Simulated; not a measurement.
# Simulated STM of Ta(100)-p(2x2)-C, bridge site, part 3 of 3

Wanted: filled- and empty-state images of Ta(100)-p(2x2)-C, bridge site.

Plane-wave DFT, PBEsol, built-in PAW (the session's first sound run).

So far, work function, upper face (eV): step 2 (relaxing the slab) 3.96.

### Step 3. Band densities for the images (continued)

Level of this step: plane-wave DFT, PBEsol, built-in PAW; Tersoff-Hamann images.

Band density in the ca plane at fractional y = 0.000, with atoms of Ta and C within 0.2 Å of it.

Ten steps, logarithmic in the rise over the least value, from '0' (0.00 Å⁻³) to '9' (0.18 Å⁻³), each cell a mean:
```
67999999876799997677898899865321000000000000
56889988777788887777888889875421000000000000
56677877667777677767788788875431100000000000
45566766566776667666777788775431100000000000
45566666556766666666777788775431100000000000
45667776666776677766777788875431100000000000
56788887767787787777788888875421000000000000
57899998777799997777898899865421000000000000
67998899876688886667899899764321000000000000
67999899876799997666788887654211000000000000
56789988777788897665556776543210000000000000
55677877667777777654456776532110000000000000
45667776566776666654578986532110000000000000
45566766556776666654688986532110000000000000
45667776667777677654567876532110000000000000
56788887767787787665556776543210000000000000
57899998776799997666677887643211000000000000
67998899876688886667899998754321000000000000
```
Columns run along c (16.0 Å, from fractional 0.27 to 0.90 of the cell), rows up along a (6.6 Å). Atoms in or near the plane, at fractional coordinates: Ta at (0.33, 0.00), Ta at (0.33, 0.50), Ta at (0.46, 0.00), Ta at (0.46, 0.50), Ta at (0.59, 0.95), Ta at (0.59, 0.55), C at (0.58, 0.25).

By hand: a state at energy E under a flat barrier decays with κ = 0.512 √(barrier in eV) Å⁻¹. For the window at +0.1 V the mean barrier is 3.97 − (+0.05) = 3.92 eV, so κ = 1.01 Å⁻¹ for states at the zone centre; the fit gives 1.01 Å⁻¹. The two agree.

Over the biases and setpoints the corrugation runs from 0.43 to 1.5 Å.

### Step 4. The same run with other settings

A run with a changed input: it repeats the earlier run that gave the images with kpoints.mp_grid.grid from [10, 10, 1] to [3, 3, 1]; its output block differs too.

Contents of input.yaml:

```yaml
crystal:
  lattice:
    - [6.62, 0.0, 0.0]
    - [0.0, 6.62, 0.0]
    - [0.0, 0.0, 25.505375029]
  atoms:
    - { symbol: Ta, position: [0.0, 0.0, 0.3332630863] }
    - { symbol: Ta, position: [0.0, 0.5, 0.3332630863] }
    - { symbol: Ta, position: [0.5, 0.0, 0.3332630863] }
    - { symbol: Ta, position: [0.5, 0.5, 0.3332630863] }
    - { symbol: Ta, position: [0.25, 0.25, 0.3981513696] }
    - { symbol: Ta, position: [0.25, 0.75, 0.3981513696] }
    - { symbol: Ta, position: [0.75, 0.25, 0.3981513696] }
    - { symbol: Ta, position: [0.75, 0.75, 0.3981513696] }
    - { symbol: Ta, position: [-0.0001138607, 0.0, 0.4608913038] }
    - { symbol: Ta, position: [0.0014921352, 0.5, 0.4610075803] }
    - { symbol: Ta, position: [0.5001138607, 0.0, 0.4608913038] }
    - { symbol: Ta, position: [0.4985078648, 0.5, 0.4610075803] }
    - { symbol: Ta, position: [0.25, 0.2446747011, 0.5286989962] }
    - { symbol: Ta, position: [0.25, 0.7553252989, 0.5286989962] }
    - { symbol: Ta, position: [0.75, 0.2526252362, 0.5252708656] }
    - { symbol: Ta, position: [0.75, 0.7473747638, 0.5252708656] }
    - { symbol: Ta, position: [-0.0451456141, 0.0, 0.5929199832] }
    - { symbol: Ta, position: [-0.003607296, 0.5, 0.5796544993] }
    - { symbol: Ta, position: [0.5451456141, 0.0, 0.5929199832] }
    - { symbol: Ta, position: [0.503607296, 0.5, 0.5796544993] }
    - { symbol: C, position: [0.25, 0.0, 0.5845676136] }
kpoints:
  mp_grid: { grid: [3, 3, 1] }
hamiltonian:
  xc: pbesol
scf:
  occupations: { method: fermi_dirac, width: 0.05 }
  convergence: { dr2_threshold: 1.0e-09 }
  n_extra_bands: 39
efield:
  axis: 3
  dipole_correction: true
  ramp_position: 0.97
  ramp_width: 0.06
output:
  band_densities: [{ e_range: [-0.5, 0] }, { e_range: [0, 0.5] }]
  write_potential: true
  write_density: true
  volumetric_format: npy
```

On the command line:

```console
dft run input.yaml --threads 4 --pin off --max-ram 6144MiB --backend cpu --events-out ev --progress --plain --runs-dir out
```

Numbers of over 12 decimals in the logs are rounded to 6 here.

The program printed:

```text
[...]
Crystal: 21 atoms, lattice volume = 1117.758 Å³
Basis set: ecut = 420 eV, 21813 PW (Γ)
Bands: 171, of which v1, the nominal top of the filled ones, is band 132 counted from 1 (131 counted from 0)
Symmetry: 4 space group operations
[...]
k-points: 4 of 9
[...]
SCF iter   1: F=—  HF=-196360.907757 eV  |F-HF|=—  |Δ(HF+E_count)|=         —  Δρ=7.67e-3  dr2=9.68e0  ethr=1.77e-3  p=0.006 e·Å  D=9.31e-4 V/Å  ΔV_dip=-0.02 eV  dr2_dipole=3.08e-1  V_vac-E_F(+/−)=4.24/4.27 eV  ⟨swp⟩=11.2  Hψ=3483  notcnv=0  defer=38
[...]
SCF iter  12: F=-196360.487457 eV  HF=-196360.487457 eV  |F-HF|=1.46e-10  |Δ(HF+E_count)|=  6.98e-10  Δρ=7.39e-8  dr2=1.49e-10  ethr=1.00e-12  p=0.027 e·Å  D=4.31e-3 V/Å  ΔV_dip=-0.11 eV  dr2_dipole=2.25e-12  V_vac-E_F(+/−)=3.98/4.09 eV  ⟨swp⟩=3.0  Hψ=1312  notcnv=0
SCF 1 converged in 12 iterations: F = -196360.487457 eV  dr2 = 1.49e-10
[...]
SCF converged after 12 iterations
Free energy (F): -196360.487457 eV
[...]
Internal energy: -196360.329217 eV  (E = F + TS)
E sigma→0 (E₀):  -196360.408337 eV
Entropy (-TS):   -0.158240 eV (-7.535 meV/atom)
Fermi energy:    3.527957 eV
Dipole field:    D = 0.004309 V/Å  (p = 0.026617 e·Å, saw-weighted, corrected)
Work function:   Φ+ = 3.9810 eV   Φ− = 4.0909 eV
[...]
--- Band table (eV) ---
  k-point 0: bands = [... 128 lower, 3.4796, 3.5061, 3.5945, 3.7232, 3.9220, 4.0054, 4.0266, 4.0498, ... 35 higher]
  k-point 1: bands = [... 128 lower, 3.3125, 3.4118, 3.4154, 3.5145, 3.5815, 3.6131, 3.7734, 3.8349, ... 35 higher]
  k-point 2: bands = [... 128 lower, 3.2727, 3.4342, 3.4456, 3.5839, 3.6221, 3.7699, 3.7767, 3.8979, ... 35 higher]
  k-point 3: bands = [... 128 lower, 2.9305, 2.9546, 3.0850, 3.1643, 3.3619, 3.5892, 3.7819, 3.8265, ... 35 higher]
--- Band densities, each state counted as filled ---
  window                                       electrons  max residual (eV)  cut levels
  e_range: [-0.5, 0]                           12.444444             2.9e-6           0
  e_range: [0, 0.5]                            10.888889             3.5e-5           0
```

Wall time 51 s (4 threads of Arm Neoverse V1, shared host); peak memory 3.3 GiB.

```tsv
quantity	this run	earlier run	difference
work function, upper face (eV)	3.981	3.972	0.0092
work function, lower face (eV)	4.091	4.077	0.014
dipole along the normal (e·Å)	0.02662	0.02551	0.0011
decay constant at -0.5 V (Å⁻¹)	1.014	1.017	-0.0032
corrugation at -0.5 V, setpoint from 2.5 Å (Å)	1.158	1.191	-0.033
decay constant at +0.5 V (Å⁻¹)	0.9968	1.003	-0.0065
corrugation at +0.5 V, setpoint from 2.5 Å (Å)	1.527	1.478	0.048
```

What moves beyond 0.01 in its unit (for the dipole 0.5 % and 5e-5 e·Å, for corrugations under 0.1 Å a tenth of their size): dipole along the normal (+0.00111 e·Å), corrugation at +0.5 V, setpoint from 2.5 Å (+0.0485 Å), corrugation at -0.5 V, setpoint from 2.5 Å (-0.033 Å) and work function, lower face (+0.0138 eV).

The change shows in the results, which are not taken further.

### Step 5. Varying the input

Another changed input: it repeats the earlier run that gave the images with scf.occupations.method from fermi_dirac to gaussian and scf.occupations.width from 0.05 to 0.025; its output block differs too.

input.yaml, as its differences from that of step 4:

```diff
@@ -28,3 +28,3 @@
 kpoints:
-  mp_grid: { grid: [3, 3, 1] }
+  mp_grid: { grid: [10, 10, 1] }
 hamiltonian:
@@ -32,3 +32,3 @@
 scf:
-  occupations: { method: fermi_dirac, width: 0.05 }
+  occupations: { method: gaussian, width: 0.025 }
   convergence: { dr2_threshold: 1.0e-09 }
```

The program printed:

```text
[...]
Crystal: 21 atoms, lattice volume = 1117.758 Å³
Basis set: ecut = 420 eV, 21813 PW (Γ)
Bands: 171, of which v1, the nominal top of the filled ones, is band 132 counted from 1 (131 counted from 0)
Symmetry: 4 space group operations
[...]
k-points: 36 of 100
[...]
SCF iter   1: F=—  HF=-196360.780092 eV  |F-HF|=—  |Δ(HF+E_count)|=         —  Δρ=7.77e-3  dr2=1.01e1  ethr=1.77e-3  p=0.006 e·Å  D=9.31e-4 V/Å  ΔV_dip=-0.02 eV  dr2_dipole=2.98e-1  V_vac-E_F(+/−)=4.25/4.27 eV  ⟨swp⟩=9.8  Hψ=28823  notcnv=0  defer=632
[...]
SCF iter  12: F=-196360.370771 eV  HF=-196360.370771 eV  |F-HF|=3.20e-10  |Δ(HF+E_count)|=   1.11e-9  Δρ=1.63e-7  dr2=6.95e-10  ethr=1.00e-12  p=0.034 e·Å  D=5.43e-3 V/Å  ΔV_dip=-0.14 eV  dr2_dipole=3.87e-11  V_vac-E_F(+/−)=3.97/4.11 eV  ⟨swp⟩=18.7  Hψ=33085  notcnv=0
SCF 1 converged in 12 iterations: F = -196360.370771 eV  dr2 = 6.95e-10
[...]
SCF converged after 12 iterations
[...]
Free energy (F): -196360.370771 eV
[...]
Internal energy: -196360.364420 eV  (E = F + TS)
E sigma→0 (E₀):  -196360.367595 eV
Entropy (-TS):   -0.006352 eV (-0.302 meV/atom)
Fermi energy:    3.526411 eV
Dipole field:    D = 0.005430 V/Å  (p = 0.033541 e·Å, saw-weighted, corrected)
Work function:   Φ+ = 3.9718 eV   Φ− = 4.1103 eV
[...]
--- Band table (eV; the first three rows and the last of 36) ---
  k-point 0: bands = [... 128 lower, 3.4869, 3.5072, 3.5921, 3.7192, 3.9138, 4.0003, 4.0197, 4.0432, ... 35 higher]
  k-point 1: bands = [... 128 lower, 3.4614, 3.5328, 3.5329, 3.6607, 3.8747, 3.9195, 3.9868, 4.0884, ... 35 higher]
  k-point 2: bands = [... 128 lower, 3.3831, 3.4736, 3.5238, 3.6082, 3.7474, 3.8005, 3.8806, 3.9174, ... 35 higher]
  k-point 35: bands = [... 128 lower, 2.6423, 2.6729, 2.7274, 2.7895, 2.8217, 3.3252, 3.8146, 3.8645, ... 35 higher]
--- Band densities, each state counted as filled ---
  window                                       electrons  max residual (eV)  cut levels
  e_range: [-0.5, 0]                           11.600000             2.7e-6           0
  e_range: [0, 0.5]                            12.280000             4.9e-4           0
```

Elapsed: 6.3 min, on 4 threads; peak memory 5.6 GiB; 25 min of CPU time.

This step gave:

```yaml
energy_at_zero_smearing: -196360.3676 eV
work_function_lower_face: 4.110 eV
dipole_along_the_normal: 0.03354 e·Å
step_between_the_vacuum_levels: -0.1385 eV
```

Tip height over the top atom over a1 and a2. Constant current at the density 1.598e-03 e/Å^3, sample bias -0.5 V.

Values in Å, 12 rows by 16 columns, each cell a mean:
```
2.69 2.53 2.33 2.19 2.16 2.25 2.42 2.62 2.76 2.88 2.95 2.99 2.99 2.96 2.89 2.80
2.59 2.43 2.21 2.04 1.99 2.12 2.31 2.52 2.66 2.78 2.85 2.88 2.88 2.86 2.79 2.70
2.44 2.29 2.09 1.92 1.87 2.00 2.18 2.38 2.50 2.60 2.65 2.68 2.68 2.66 2.60 2.53
2.32 2.24 2.12 2.03 2.00 2.07 2.17 2.29 2.36 2.41 2.43 2.44 2.44 2.43 2.41 2.37
2.30 2.27 2.22 2.18 2.17 2.20 2.25 2.29 2.31 2.30 2.28 2.27 2.26 2.28 2.30 2.31
2.32 2.32 2.29 2.26 2.25 2.27 2.30 2.32 2.32 2.28 2.24 2.20 2.20 2.23 2.28 2.31
2.32 2.31 2.28 2.25 2.24 2.26 2.29 2.32 2.31 2.28 2.24 2.21 2.21 2.24 2.28 2.31
2.30 2.26 2.20 2.15 2.13 2.17 2.23 2.29 2.31 2.32 2.31 2.30 2.30 2.31 2.32 2.32
2.34 2.24 2.10 1.98 1.95 2.04 2.16 2.30 2.38 2.45 2.48 2.50 2.50 2.49 2.45 2.40
2.48 2.33 2.11 1.93 1.87 2.01 2.21 2.41 2.54 2.65 2.71 2.74 2.74 2.72 2.66 2.58
2.63 2.46 2.25 2.09 2.05 2.16 2.34 2.56 2.70 2.82 2.88 2.92 2.92 2.89 2.83 2.73
2.70 2.54 2.34 2.21 2.18 2.26 2.43 2.63 2.77 2.90 2.96 3.00 3.00 2.97 2.90 2.81
```
Columns: a1 from 0 to 0.978; rows upwards: a2 from 0 to 0.978.

Tip height over the top atom over a1 and a2. Constant current at the density 2.384e-03 e/Å^3, sample bias +0.5 V.

Values in Å, 12 rows by 16 columns, each cell a mean:
```
2.65 2.41 2.10 1.90 1.85 1.98 2.24 2.55 2.75 2.92 3.02 3.06 3.07 3.03 2.94 2.80
2.57 2.36 2.06 1.80 1.72 1.92 2.20 2.48 2.67 2.82 2.91 2.96 2.96 2.92 2.83 2.71
2.45 2.28 2.03 1.79 1.71 1.91 2.15 2.38 2.52 2.64 2.71 2.74 2.75 2.72 2.65 2.56
2.33 2.23 2.06 1.91 1.86 1.98 2.14 2.29 2.37 2.43 2.46 2.47 2.47 2.46 2.44 2.39
2.26 2.21 2.11 2.02 2.00 2.06 2.15 2.24 2.28 2.28 2.26 2.23 2.22 2.25 2.28 2.29
2.24 2.20 2.14 2.08 2.06 2.10 2.17 2.22 2.24 2.21 2.17 2.12 2.11 2.15 2.21 2.24
2.24 2.20 2.13 2.07 2.05 2.10 2.17 2.23 2.25 2.22 2.18 2.13 2.13 2.17 2.22 2.24
2.28 2.21 2.10 2.00 1.97 2.04 2.15 2.25 2.30 2.31 2.30 2.28 2.28 2.30 2.31 2.31
2.36 2.24 2.05 1.87 1.82 1.96 2.14 2.31 2.41 2.49 2.52 2.54 2.54 2.53 2.49 2.43
2.48 2.30 2.04 1.77 1.68 1.90 2.16 2.40 2.56 2.69 2.77 2.81 2.81 2.78 2.70 2.60
2.60 2.38 2.07 1.83 1.76 1.94 2.21 2.50 2.70 2.86 2.95 2.99 3.00 2.96 2.87 2.74
2.66 2.42 2.11 1.91 1.87 1.99 2.24 2.56 2.76 2.93 3.03 3.08 3.08 3.04 2.95 2.81
```
Columns: a1 from 0 to 0.978; rows upwards: a2 from 0 to 0.978.

```tsv
quantity	this run	earlier run	difference
work function, upper face (eV)	3.972	3.972	-1.2e-5
work function, lower face (eV)	4.110	4.077	0.033
dipole along the normal (e·Å)	0.03354	0.02551	0.0080
decay constant at -0.5 V (Å⁻¹)	1.017	1.017	4.8e-4
corrugation at -0.5 V, setpoint from 2.5 Å (Å)	1.190	1.191	-4.2e-4
decay constant at +0.5 V (Å⁻¹)	1.003	1.003	1.3e-4
corrugation at +0.5 V, setpoint from 2.5 Å (Å)	1.474	1.478	-0.0046
```

What moves beyond 0.01 in its unit (for the dipole 0.5 % and 5e-5 e·Å, for corrugations under 0.1 Å a tenth of their size): dipole along the normal (+0.00803 e·Å) and work function, lower face (+0.0332 eV).

### Step 6. Results

```json
{
  "work function": "3.97 eV",
  "filled states, sample bias -0.1 V, setpoint the mean density at 2.5 Å": "corrugation 0.98 Å, highest 1.3 Å off the nearest upper atom (Ta)",
  "filled states, sample bias -0.1 V, setpoint the mean density at 4 Å": "corrugation 0.45 Å, highest 1.3 Å off the nearest upper atom (Ta)",
  "filled states, sample bias -0.5 V, setpoint the mean density at 2.5 Å": "corrugation 1.2 Å, highest 1.3 Å off the nearest upper atom (Ta)",
  "filled states, sample bias -0.5 V, setpoint the mean density at 4 Å": "corrugation 0.58 Å, highest 1.3 Å off the nearest upper atom (Ta)",
  "filled states, sample bias -1 V, setpoint the mean density at 2.5 Å": "corrugation 1.2 Å, highest 1.3 Å off the nearest upper atom (Ta)",
  "filled states, sample bias -1 V, setpoint the mean density at 4 Å": "corrugation 0.63 Å, highest 1.3 Å off the nearest upper atom (Ta)",
  "empty states, sample bias +0.1 V, setpoint the mean density at 2.5 Å": "corrugation 0.79 Å, highest 1.3 Å off the nearest upper atom (Ta)",
  "empty states, sample bias +0.1 V, setpoint the mean density at 4 Å": "corrugation 0.43 Å, highest 1.3 Å off the nearest upper atom (Ta)",
  "empty states, sample bias +0.5 V, setpoint the mean density at 2.5 Å": "corrugation 1.5 Å, highest 1.3 Å off the nearest upper atom (Ta)",
  "empty states, sample bias +0.5 V, setpoint the mean density at 4 Å": "corrugation 0.77 Å, highest 1.3 Å off the nearest upper atom (Ta)",
  "empty states, sample bias +1 V, setpoint the mean density at 2.5 Å": "corrugation 1.1 Å, highest 1.3 Å off the nearest upper atom (Ta)",
  "empty states, sample bias +1 V, setpoint the mean density at 4 Å": "corrugation 0.56 Å, highest 1.3 Å off the nearest upper atom (Ta)"
}
```

The bright spots lie over a site between the upper atoms in the filled states and over a site between the upper atoms in the empty states, with corrugations from 0.43 to 1.5 Å. Atoms moved by up to 2.1 Å in the relaxation, so the end structure is to be read from its coordinates and not from the name. Between 3 and 5 Å the density falls as exp(−2κz) with κ from 0.99 to 1.04 Å⁻¹, so the current drops by a factor of 7.2 to 8.0 per ångström. Windows of 0.1 eV or less hold few states of the mesh, so their images are sensitive to sampling. The Tersoff-Hamann model takes an s-wave tip and leaves out forces between tip and sample. Images nearer than 3 Å are at the edge of what it can describe. The in-plane cell was held at the value typed in, not relaxed. Spin-orbit coupling is left out, which matters for the bands of elements this heavy.

[Logs are printed without paths, hosts, clocks, repeated set-up lines and the standing remarks that a program may print on its own settings, such as how far it seeks lower states.]

[Hosts, paths, dates, database ids (printed as entryN), source tags and the programs' standing remarks are cut or masked in the printed files.]
